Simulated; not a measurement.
# 2H-MoSSe bilayer, AA: dipole of the cell against applied field, fitted and tested on a withheld row

System: 2H-MoSSe bilayer, AA, 2 Se, 2 Mo and 2 S in the cell. Cell as run: a = 3.215, b = 3.215, c = 28.066 Å, angles 90.0, 90.0, 120.0°, 6 atoms. From the study “2H-MoSSe bilayer (AA) in a perpendicular field”.

Method: plane-wave DFT, PBE-D3(BJ), built-in PAW; response to a field along the normal, atoms held. Semilocal functionals give gaps that are too small, and excitons are not included. The field series itself is without spin-orbit coupling.

Results; the value marked ? is withheld:

```tsv
applied field (V/Å)	dipole of the cell (e·Å)
-0.25	-0.2057
-0.03	-0.0877
0	-0.0716
0.03	-0.0554
0.15	0.0092
0.25	?
```

**Question.** What dipole of the cell should the row at applied field = 0.25 V/Å hold? Fit a suitable law to the other rows.

**Law.** In a weak field the induced dipole is proportional to the field, so the points should lie on a straight line whose intercept is the permanent dipole. In symbols, p = c0 + c1 F, with dipole of the cell in e·Å.

**Fit.** Least squares on 5 rows: the means are -0.02 for F and -0.08224 for the value; the sums about the means are Sxx = 0.0848 and Sxy = 0.04555. So c1 = Sxy/Sxx = 0.537146 and c0 = -0.08224 − c1 × (-0.02) = -0.071497.

```tsv
applied field (V/Å)	computed	fit	computed − fit
-0.25	-0.2057	-0.20578	0.00008
-0.03	-0.0877	-0.08761	-0.00009
0	-0.0716	-0.07150	-0.00010
0.03	-0.0554	-0.05538	-0.00002
0.15	0.0092	0.00907	0.00013
```

The slope, 0.537 e Å²/V, is the response of the cell; times 14.40 eV Å it is a polarisability volume α of 7.73 Å³. Over the cell's area of 8.949 Å², 4πα/A = 10.9 Å, which in a slab model is d (1 − 1/ε).

**Prediction.** At applied field = 0.25 V/Å the law predicts 0.06279 e·Å. The computed value is 0.0632 e·Å, 0.00041 above the prediction (0.7 % of it). The row lies beyond the fitted rows, so this is an extrapolation. The miss is 4.5 times the rms residual of the fit, 0.00009.

Measured cost of this study's runs, whether or not they are used above (PBE-D3(BJ), MoSeS, 6 atoms, k-mesh 18×18×1, cutoff 420 eV), all on 4 threads of Arm Neoverse V1, shared host:

| run | runs | wall time |
| --- | --- | --- |
| SCF, bands and DOS | 2 | 34 to 36 s each |
| SCF and bands | 4 | 23 to 25 s each |

[Logs are printed without paths, hosts, clocks, repeated set-up lines and the standing remarks that a program may print on its own settings, such as how far it seeks lower states.]

[Hosts, paths, dates, database ids (printed as entryN), source tags and the programs' standing remarks are cut or masked in the printed files.]

[Maps of the electrostatic potential energy from the program leave out the sawtooth potential of an applied field or a dipole correction, so their vacuum need not be flat; planar profiles and work functions include it.]
